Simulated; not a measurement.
# Ag wire along [100], 4 atoms a period: bands by functional and under strain

Aim: is the Ag wire along [100], 4 atoms a period a metal or a semiconductor?

Method: DFT PBE, plane waves, PAW; relaxation of a wire's period, in the first sound run; inputs show where later runs differ.

## (1) Set-up

The cell holds 4 atoms: 4 Ag. Its edges and angles: a = 8.875 Å, b = 8.875 Å, c = 4.150 Å, α = 90.0°, β = 90.0°, γ = 90.0°. Vacuum lies along a and b. The structure's axis is c.

## (2) Relaxing the period

Band widths follow the bond lengths, so the wire is relaxed first. The atoms and the third cell vector are free; the box across stays fixed as vacuum. A Fermi-Dirac smearing is set since the result may be a metal. The pressure printed is a third of the stress's trace over the whole box, vacuum included; only the stress along the axis is relaxed.

input.yaml reads:

```yaml
crystal:
  lattice:
    - [8.875, 0.0, 0.0]
    - [0.0, 8.875, 0.0]
    - [0.0, 0.0, 4.15]
  atoms:
    - { symbol: Ag, position: [0.383098592, 0.383098592, 0.0] }
    - { symbol: Ag, position: [0.616901408, 0.616901408, 0.0] }
    - { symbol: Ag, position: [0.383098592, 0.616901408, 0.5] }
    - { symbol: Ag, position: [0.616901408, 0.383098592, 0.5] }
kpoints:
  mp_grid: { grid: [1, 1, 20] }
scf:
  occupations: { method: fermi_dirac, width: 0.05 }
hamiltonian:
  xc: pbe
relax:
  cell: { fix: [a, b, alpha, beta, gamma] }
  max_steps: 60
```

On the command line:

```sh
$ dft run input.yaml --threads 8 --pin off --max-ram 16384MiB --backend cpu --events-out ev --progress --plain --runs-dir out
```

Numbers of over 12 decimals in the logs are rounded to 6 here.

Log:

```text
Engine: dft, aarch64-unknown-linux-gnu
Pseudopotentials: kind: paw
Pseudopotential: Ag, paw, valence charge 19, recommended cutoff 420 eV (normal), Ag.paw
Functional definition: PBE
  parameter kappa = 0.804
  parameter beta = 0.066725
  exchange = pbe_x(kappa = kappa, mu = beta*pi^2/3)
  correlation = pbe_c(beta = beta)
Crystal: 4 atoms, lattice volume = 326.877 Å³
Basis set: ecut = 420 eV, 6365 PW (Γ), exchange–correlation on 120×120×60 points (8 copies of the dense FFT grid, shifted against one another)
Bands: 46, of which v1, the nominal top of the filled ones, is band 38 counted from 1 (37 counted from 0)
Symmetry: 16 space group operations
Space group: P42/mcm (ITA 132), of the structure as read, at distance tolerance 6.9e-5 Å
k-points: 11 of 20
Non-local potential: Ag, projectors of the file, l = 0: 3, l = 1: 2, l = 2: 2, l = 3: 1
PAW form: soft (Blöchl's): semilocal exchange-correlation on the pseudo side does not see the compensation charge
PAW one-centre angular grid: Ag, 590 points (default); XC on 64 Gauss nodes
Initial density: superposition of atomic densities (neutral atoms: chi_scale 0, normalization atom), corrected by the library's trained network
Initial wavefunctions: pseudopotential atomic-orbital guess
Functional: x = pbe(κ = 0.804, μ = 0.219515), c = pbe(β = 0.066725)
SCF iter   1: F=—  HF=-30358.035775 eV  |F-HF|=—  |Δ(HF+E_count)|=         —  Δρ=1.63e-3  dr2=1.48e-2  ethr=1.77e-3  ⟨swp⟩=6.3  Hψ=2054  notcnv=0  defer=1
preconditioner: auto → LDOS  [metal: Δε(μ)=0.046 eV  Ē_g=6.695 eV  σ=0.050 eV  W_gap=0.22  n_scr=54 (ndim 8)  ℏωp=13.6 eV  f_vac=0.631  D(μ)=3.28/eV (n_scr^D=8)  β→1.0]
SCF iter   2: F=—  HF=-30358.039283 eV  |F-HF|=—  |Δ(HF+E_count)|=   3.51e-3  Δρ=2.02e-3  dr2=1.25e-2  ethr=1.95e-5  ⟨swp⟩=2.5  Hψ=1022  notcnv=0  defer=24
SCF iter   3: F=—  HF=-30358.036092 eV  |F-HF|=—  |Δ(HF+E_count)|=   3.19e-3  Δρ=2.73e-4  dr2=3.35e-4  ethr=1.65e-5  ⟨swp⟩=2.0  Hψ=777  notcnv=0  defer=24
SCF iter   4: F=—  HF=-30358.036214 eV  |F-HF|=—  |Δ(HF+E_count)|=   1.22e-4  Δρ=1.31e-4  dr2=1.01e-4  ethr=4.40e-7  ⟨swp⟩=2.0  Hψ=761  notcnv=0  defer=24
SCF iter   5: F=—  HF=-30358.036195 eV  |F-HF|=—  |Δ(HF+E_count)|=   1.91e-5  Δρ=3.85e-5  dr2=7.92e-6  ethr=1.33e-7  ⟨swp⟩=2.0  Hψ=726  notcnv=0  defer=24
SCF iter   6: F=—  HF=-30358.036167 eV  |F-HF|=—  |Δ(HF+E_count)|=   2.81e-5  Δρ=1.11e-5  dr2=6.59e-7  ethr=1.04e-8  ⟨swp⟩=2.0  Hψ=730  notcnv=0  defer=24
SCF iter   7: F=-30358.036167 eV  HF=-30358.036167 eV  |F-HF|=2.67e-8  |Δ(HF+E_count)|=   6.36e-7  Δρ=2.52e-6  dr2=2.18e-8  ethr=1.32e-10  ⟨swp⟩=4.6  Hψ=1649  notcnv=0
SCF 1 converged in 7 iterations: F = -30358.036167 eV  dr2 = 2.18e-8
  greatest PAW one-centre occupation: 1.000 electrons in one spin orbital (limit 2), on the Ag atom at site 3 (counted from 0), in its partial waves of l = 0
relax step   1: F+E_penalty+E_count = -30358.03616723 eV  Δ(F+E_penalty+E_count) = +0.000e0 eV  max|allowed force component| = 4.246e-1 eV/Å  Δτ_max = 0.0000 Å  P = -1.282 GPa  Ω = 326.877 Å³  fix = [a, b, alpha, beta, gamma]  reactions: a -0.714, b -0.714 GPa  (7 SCF iters, dr2 threshold 1.00e-7 eV, accepted)
Crystal: 4 atoms, lattice volume = 310.965 Å³
Basis set: ecut = 420 eV, 6077 PW (Γ), exchange–correlation on 120×120×60 points (8 copies of the dense FFT grid, shifted against one another)
Initial density: handed on by an earlier stage of this run
Initial wavefunctions: those handed on with the density
iter 1 solved again at ethr=4.47e-5 eV; its pass at ethr=3.10e-3 eV (dr2=3.40e-2 eV) is discarded
SCF iter   1: F=—  HF=-30358.304799 eV  |F-HF|=—  |Δ(HF+E_count)|=         —  Δρ=3.16e-3  dr2=3.56e-2  ethr=4.47e-5  ⟨swp⟩=2.3  Hψ=2404  notcnv=0
preconditioner: auto → LDOS  [insulator: Δε(μ)=0.230 eV  Ē_g=6.962 eV  σ=0.050 eV  W_gap=0.70  n_scr=54 (ndim 8)  ℏωp=14.0 eV  f_vac=0.638  D(μ)=1.99/eV (n_scr^D=8)  ε∞_Penn≈5.0  β→1.0]
SCF iter   2: F=—  HF=-30358.312233 eV  |F-HF|=—  |Δ(HF+E_count)|=   7.43e-3  Δρ=4.81e-3  dr2=5.68e-2  ethr=4.47e-5  ⟨swp⟩=2.3  Hψ=1017  notcnv=0
SCF iter   3: F=—  HF=-30358.296019 eV  |F-HF|=—  |Δ(HF+E_count)|=   1.62e-2  Δρ=1.04e-3  dr2=2.23e-3  ethr=4.47e-5  ⟨swp⟩=2.0  Hψ=869  notcnv=0  defer=15
SCF iter   4: F=—  HF=-30358.295482 eV  |F-HF|=—  |Δ(HF+E_count)|=   5.37e-4  Δρ=7.01e-5  dr2=1.37e-5  ethr=2.93e-6  ⟨swp⟩=2.1  Hψ=821  notcnv=0  defer=18
SCF iter   5: F=—  HF=-30358.295524 eV  |F-HF|=—  |Δ(HF+E_count)|=   4.20e-5  Δρ=1.81e-5  dr2=1.30e-6  ethr=1.80e-8  ⟨swp⟩=2.0  Hψ=905  notcnv=0  defer=18
SCF iter   6: F=—  HF=-30358.295524 eV  |F-HF|=—  |Δ(HF+E_count)|=   1.96e-7  Δρ=1.29e-5  dr2=1.16e-6  ethr=5.26e-10  ⟨swp⟩=5.0  Hψ=1793  notcnv=0
SCF iter   7: F=-30358.295524 eV  HF=-30358.295524 eV  |F-HF|=1.12e-8  |Δ(HF+E_count)|=   3.01e-7  Δρ=1.73e-6  dr2=5.05e-9  ethr=5.26e-10  ⟨swp⟩=2.0  Hψ=1698  notcnv=0
SCF 2 converged in 7 iterations: F = -30358.295524 eV  dr2 = 5.05e-9
relax step   2: F+E_penalty+E_count = -30358.29552383 eV  Δ(F+E_penalty+E_count) = -2.594e-1 eV  max|allowed force component| = 1.291e-1 eV/Å  Δτ_max = 0.0643 Å  P = -0.140 GPa  Ω = 310.965 Å³  energy of the carried Pulay correction = +1.644e-3 eV  fix = [a, b, alpha, beta, gamma]  reactions: a +0.431, b +0.431 GPa  (7 SCF iters, dr2 threshold 4.00e-7 eV, accepted)
Crystal: 4 atoms, lattice volume = 295.022 Å³
Basis set: ecut = 420 eV, 5765 PW (Γ), exchange–correlation on 120×120×60 points (8 copies of the dense FFT grid, shifted against one another)
iter 1 solved again at ethr=1.14e-5 eV; its pass at ethr=3.10e-3 eV (dr2=8.64e-3 eV) is discarded
SCF iter   1: F=—  HF=-30358.430422 eV  |F-HF|=—  |Δ(HF+E_count)|=         —  Δρ=1.49e-3  dr2=9.61e-3  ethr=1.14e-5  ⟨swp⟩=3.1  Hψ=2798  notcnv=0
preconditioner: auto → LDOS  [insulator: Δε(μ)=0.256 eV  Ē_g=7.158 eV  σ=0.050 eV  W_gap=0.76  n_scr=46 (ndim 8)  ℏωp=14.3 eV  f_vac=0.629  D(μ)=1.91/eV (n_scr^D=8)  ε∞_Penn≈5.0  β→1.0]
SCF iter   2: F=—  HF=-30358.432671 eV  |F-HF|=—  |Δ(HF+E_count)|=   2.25e-3  Δρ=2.04e-3  dr2=1.59e-2  ethr=1.14e-5  ⟨swp⟩=2.0  Hψ=968  notcnv=0
SCF iter   3: F=—  HF=-30358.428247 eV  |F-HF|=—  |Δ(HF+E_count)|=   4.42e-3  Δρ=4.28e-4  dr2=6.44e-4  ethr=1.14e-5  ⟨swp⟩=2.0  Hψ=834  notcnv=0
SCF iter   4: F=—  HF=-30358.428160 eV  |F-HF|=—  |Δ(HF+E_count)|=   8.74e-5  Δρ=1.47e-4  dr2=6.36e-5  ethr=8.48e-7  ⟨swp⟩=2.0  Hψ=800  notcnv=0
SCF iter   5: F=—  HF=-30358.428133 eV  |F-HF|=—  |Δ(HF+E_count)|=   2.62e-5  Δρ=2.95e-5  dr2=2.19e-6  ethr=8.37e-8  ⟨swp⟩=2.0  Hψ=749  notcnv=0
[...]
relax step   5: F+E_penalty+E_count = -30358.83949757 eV  Δ(F+E_penalty+E_count) = -2.095e-1 eV  max|allowed force component| = 1.171e-1 eV/Å  Δτ_max = 0.0564 Å  P = -0.226 GPa  Ω = 263.647 Å³  energy of the carried Pulay correction = +7.487e-3 eV  fix = [a, b, alpha, beta, gamma]  reactions: a +0.556, b +0.556 GPa  (6 SCF iters, dr2 threshold 4.00e-7 eV, accepted)
relax step   6: F+E_penalty+E_count = -30359.09380543 eV  Δ(F+E_penalty+E_count) = -2.543e-1 eV  max|allowed force component| = 1.758e-1 eV/Å  Δτ_max = 0.0530 Å  P = -0.172 GPa  Ω = 247.942 Å³  energy of the carried Pulay correction = +9.831e-3 eV  fix = [a, b, alpha, beta, gamma]  reactions: a +0.813, b +0.813 GPa  (6 SCF iters, dr2 threshold 4.00e-7 eV, accepted)
relax step   7: F+E_penalty+E_count = -30359.31712298 eV  Δ(F+E_penalty+E_count) = -2.233e-1 eV  max|allowed force component| = 1.325e-1 eV/Å  Δτ_max = 0.0581 Å  P = +0.113 GPa  Ω = 232.331 Å³  energy of the carried Pulay correction = +1.242e-2 eV  fix = [a, b, alpha, beta, gamma]  reactions: a +0.750, b +0.750 GPa  (6 SCF iters, dr2 threshold 4.00e-7 eV, accepted)
relax step   8: F+E_penalty+E_count = -30359.37705222 eV  Δ(F+E_penalty+E_count) = -5.993e-2 eV  max|allowed force component| = 8.570e-2 eV/Å  Δτ_max = 0.0338 Å  P = +0.202 GPa  Ω = 225.915 Å³  energy of the carried Pulay correction = +1.357e-2 eV  fix = [a, b, alpha, beta, gamma]  reactions: a +0.640, b +0.640 GPa  (6 SCF iters, dr2 threshold 4.00e-7 eV, accepted)
relax step   9: F+E_penalty+E_count = -30359.38299831 eV  Δ(F+E_penalty+E_count) = -5.946e-3 eV  max|allowed force component| = 3.948e-3 eV/Å  Δτ_max = 0.0540 Å  P = +0.602 GPa  Ω = 216.344 Å³  energy of the carried Pulay correction = +1.539e-2 eV  fix = [a, b, alpha, beta, gamma]  reactions: a +0.372, b +0.372 GPa  (6 SCF iters, dr2 threshold 4.00e-7 eV, accepted)
relax step  10: F+E_penalty+E_count = -30359.39475683 eV  Δ(F+E_penalty+E_count) = -1.176e-2 eV  max|allowed force component| = 2.910e-2 eV/Å  Δτ_max = 0.0191 Å  P = +0.034 GPa  Ω = 222.577 Å³  energy of the carried Pulay correction = +1.419e-2 eV  fix = [a, b, alpha, beta, gamma]  reactions: a +0.258, b +0.258 GPa  (6 SCF iters, dr2 threshold 4.00e-7 eV, accepted)
relax step  11: F+E_penalty+E_count = -30359.39691073 eV  Δ(F+E_penalty+E_count) = -2.154e-3 eV  max|allowed force component| = 1.557e-2 eV/Å  Δτ_max = 0.0049 Å  P = +0.281 GPa  Ω = 221.244 Å³  energy of the carried Pulay correction = +1.444e-2 eV  fix = [a, b, alpha, beta, gamma]  reactions: a +0.418, b +0.418 GPa  (5 SCF iters, dr2 threshold 4.00e-7 eV, accepted)
relax step  12: F+E_penalty+E_count = -30359.39712844 eV  Δ(F+E_penalty+E_count) = -2.177e-4 eV  max|allowed force component| = 1.266e-4 eV/Å  Δτ_max = 0.0042 Å  P = +0.243 GPa  Ω = 221.024 Å³  energy of the carried Pulay correction = +1.448e-2 eV  fix = [a, b, alpha, beta, gamma]  reactions: a +0.364, b +0.364 GPa  (6 SCF iters, dr2 threshold 1.52e-8 eV, accepted)
Basis set: ecut = 420 eV, 4313 PW (Γ), exchange–correlation on 120×120×40 points (8 copies of the dense FFT grid, shifted against one another)
Initial wavefunctions: pseudopotential atomic-orbital guess (no wavefunctions were taken with the density)
iter 1 solved again at ethr=4.05e-7 eV; its pass at ethr=3.10e-3 eV (dr2=3.08e-4 eV) is discarded
SCF iter   1: F=—  HF=-30359.391679 eV  |F-HF|=—  |Δ(HF+E_count)|=         —  Δρ=3.08e-4  dr2=2.66e-5  ethr=4.05e-7  ⟨swp⟩=3.6  Hψ=3254  notcnv=0
preconditioner: auto → LDOS  [insulator: Δε(μ)=0.360 eV  Ē_g=7.674 eV  σ=0.050 eV  W_gap=0.59  n_scr=38 (ndim 8)  ℏωp=16.6 eV  f_vac=0.568  D(μ)=1.34/eV (n_scr^D=8)  ε∞_Penn≈5.7  β→1.0]
SCF iter   2: F=—  HF=-30359.391772 eV  |F-HF|=—  |Δ(HF+E_count)|=   9.22e-5  Δρ=1.46e-4  dr2=3.41e-5  ethr=3.50e-8  ⟨swp⟩=2.0  Hψ=966  notcnv=0
SCF iter   3: F=—  HF=-30359.391751 eV  |F-HF|=—  |Δ(HF+E_count)|=   2.09e-5  Δρ=7.20e-5  dr2=9.39e-6  ethr=3.50e-8  ⟨swp⟩=2.0  Hψ=924  notcnv=0
SCF iter   4: F=—  HF=-30359.391760 eV  |F-HF|=—  |Δ(HF+E_count)|=   9.76e-6  Δρ=2.26e-5  dr2=9.22e-7  ethr=1.24e-8  ⟨swp⟩=2.0  Hψ=722  notcnv=0
SCF iter   5: F=—  HF=-30359.391644 eV  |F-HF|=—  |Δ(HF+E_count)|=   1.16e-4  Δρ=3.88e-6  dr2=2.54e-8  ethr=1.21e-9  ⟨swp⟩=2.0  Hψ=744  notcnv=0
SCF iter   6: F=—  HF=-30359.391644 eV  |F-HF|=—  |Δ(HF+E_count)|=   6.45e-9  Δρ=3.27e-7  dr2=1.73e-10  ethr=3.34e-11  ⟨swp⟩=2.0  Hψ=908  notcnv=0
SCF iter   7: F=-30359.391644 eV  HF=-30359.391644 eV  |F-HF|=7.28e-12  |Δ(HF+E_count)|=  4.37e-11  Δρ=8.90e-8  dr2=1.32e-11  ethr=1.00e-12  ⟨swp⟩=5.0  Hψ=1804  notcnv=0
SCF 13 converged in 7 iterations: F = -30359.391644 eV  dr2 = 1.32e-11
relax step  13: F+E_penalty+E_count = -30359.39164428 eV  Δ(F+E_penalty+E_count) = +5.484e-3 eV  max|allowed force component| = 8.518e-5 eV/Å  Δτ_max = 0.0000 Å  P = +0.226 GPa  Ω = 221.024 Å³  fix = [a, b, alpha, beta, gamma]  reactions: a +0.351, b +0.351 GPa  stress off target by 2.53e-2 GPa on what of the cell is left free  SCF on the basis re-selected at this cell (its energy is not comparable with the rows above)  (7 SCF iters)
basis re-selected at this cell: Δ(F+E_penalty+E_count) = +5.484e-3 eV, ΔP = -0.017 GPa vs the last step (what re-selecting the basis moved, of the pressure what is left beyond the Pulay correction that the steps carried, after the strain that the cell walked since its last selection, with what the two solves' SCF thresholds leave and, on support functions, any second-order correction that the steps lacked; it is no measure of the basis error at this ecutwfc). The dense FFT grid was sized anew with the basis: this SCF ran on 60×60×20 points, the steps before it on 60×60×30, so part of this shift can come from that change (see relax.cell in the input reference). [rest of the remark cut]
SCF converged after 7 iterations
Free energy (F): -30359.391644 eV
Harris-Foulkes:  -30359.391644 eV  (|F-HF|=7.28e-12)
Internal energy: -30359.380834 eV  (E = F + TS)
E sigma→0 (E₀):  -30359.386239 eV
Entropy (-TS):   -0.010810 eV (-2.703 meV/atom)
Fermi energy:    2.559133 eV
--- Per-component energies (eV) ---
  E_band       = -2026.766223
  E_kinetic    = 2111.184571
  E_local      = -27520.311145  (includes V_loc(G=0)·N_el)
  E_nonlocal   = 323.324210
  E_hartree    = 12823.479847
  E_xc         = -735.316117
  E_vxc        = -933.465520  (∫ρ·V_xc dr)
  E_paw        = -15612.696495  (= ΣΔE_a)
  E_vpaw       = -1654.459540  (= ΣTr[D̂ρ^β])
  E_aug_tail   = 0.001238  (compensation charges beyond the density's cutoff)
  E_ewald      = -1749.046944
  E_smearing   = -0.010810  (= −TS)
  E_closure    = -0.000000  (closes the sum)
  Σ components = -30359.391644   (vs F -30359.391644, Δ=0.00e0)
--- Forces (eV/Å), atoms counted from 1 ---
  atom   1  Ag     0.00008518     0.00008518     0.00000000
  atom   2  Ag    -0.00008518    -0.00008518     0.00000000
  atom   3  Ag     0.00008518    -0.00008518     0.00000000
  atom   4  Ag    -0.00008518     0.00008518     0.00000000
  max |Σ_I F_I| component: 4.07e-20 eV/Å
--- Stress (GPa, compression-positive) ---
        0.351133       0.000000       0.000000
        0.000000       0.351133       0.000000
        0.000000       0.000000      -0.025309
  P = ⅓ Tr σ = 0.2257 GPa (2.257 kbar)
--- Relaxed structure (12 steps of the walk, 12 accepted, 1 SCFs on fresh bases) ---
  F+E_penalty+E_count = -30359.39164428 eV   max|allowed force component| = 8.518e-5 eV/Å   (the final SCF, on the basis selected at the relaxed cell)
  cell:  # Å, volume = 221.0235 Å³
    - [8.875, 0.0, 0.0]
    - [0.0, 8.875, 0.0]
    - [0.0, 0.0, 2.806091]
  atoms:
    - { symbol: Ag, position: [0.361562, 0.361562, 0.0] }
    - { symbol: Ag, position: [0.638438, 0.638438, 0.0] }
    - { symbol: Ag, position: [0.361562, 0.638438, 0.5] }
    - { symbol: Ag, position: [0.638438, 0.361562, 0.5] }
```

Elapsed: 13 s, on 8 threads of Arm Neoverse V2, shared host; peak memory 0.91 GiB; 88 s of CPU time.

Relaxation path:

```
step  energy less that of the first step (eV)  largest force component (eV/Å)  pressure (GPa)  volume (Å³)
   1                                   0.0000                          0.4246           -1.28       326.88
   2                                  -0.2594                          0.1291           -0.14       310.96
   3                                  -0.3920                          0.2281            0.19       295.02
   4                                  -0.5939                          0.1406           -0.19       279.32
   5                                  -0.8033                          0.1171           -0.23       263.65
   6                                  -1.0576                          0.1758           -0.17       247.94
   7                                  -1.2810                          0.1325            0.11       232.33
   8                                  -1.3409                          0.0857            0.20       225.91
   9                                  -1.3468                          0.0039            0.60       216.34
  10                                  -1.3586                          0.0291            0.03       222.58
  11                                  -1.3607                          0.0156            0.28       221.24
  12                                  -1.3610                          0.0001            0.24       221.02
 13*                                  -1.3555                          0.0001            0.23       221.02
```

Relaxation steps marked * repeat the geometry before them on a plane-wave basis chosen anew for their cell, so energy and pressure can jump there.

Forces are held to the 16 operations that the run works with; a distortion that breaks them can't arise in this run.

```
cell as run  before  after   change
      c (Å)   4.150  2.806  -32.4 %
```

The atoms that moved most (Å, along periodic axes as changes of fractional coordinates times the final cell, across vacuum about the mean position):

```
atom      dx      dy     dz  length
 Ag3  -0.191   0.191  0.000   0.270
 Ag4   0.191  -0.191  0.000   0.270
 Ag2   0.191   0.191  0.000   0.270
 Ag1  -0.191  -0.191  0.000   0.270
```

The relaxed structure:

```xyz
4
Lattice="8.8750 0.0000 0.0000 0.0000 8.8750 0.0000 0.0000 0.0000 2.8061" Properties=species:S:1:pos:R:3
Ag    3.2089    3.2089    0.0000
Ag    5.6661    5.6661    0.0000
Ag    3.2089    5.6661    1.4030
Ag    5.6661    3.2089    1.4030
```

Numbers from this step:

- energy at zero smearing: -30359.3862 eV
- cell length along the wire: 2.806 Å

The cell's length comes to 2.806 Å with spin left out. That is -32 % against the start, more than a small adjustment. 4 contacts a cell pass between under 1.1 and over 1.27 times the sum of covalent radii, so the wire has rearranged from the shape that names it.

(Part 1 of 3 ends here.)

[Logs are printed without paths, hosts, clocks, repeated set-up lines and the standing remarks that a program may print on its own settings, such as how far it seeks lower states.]

[Hosts, paths, dates, database ids (printed as entryN), source tags and the programs' standing remarks are cut or masked in the printed files.]
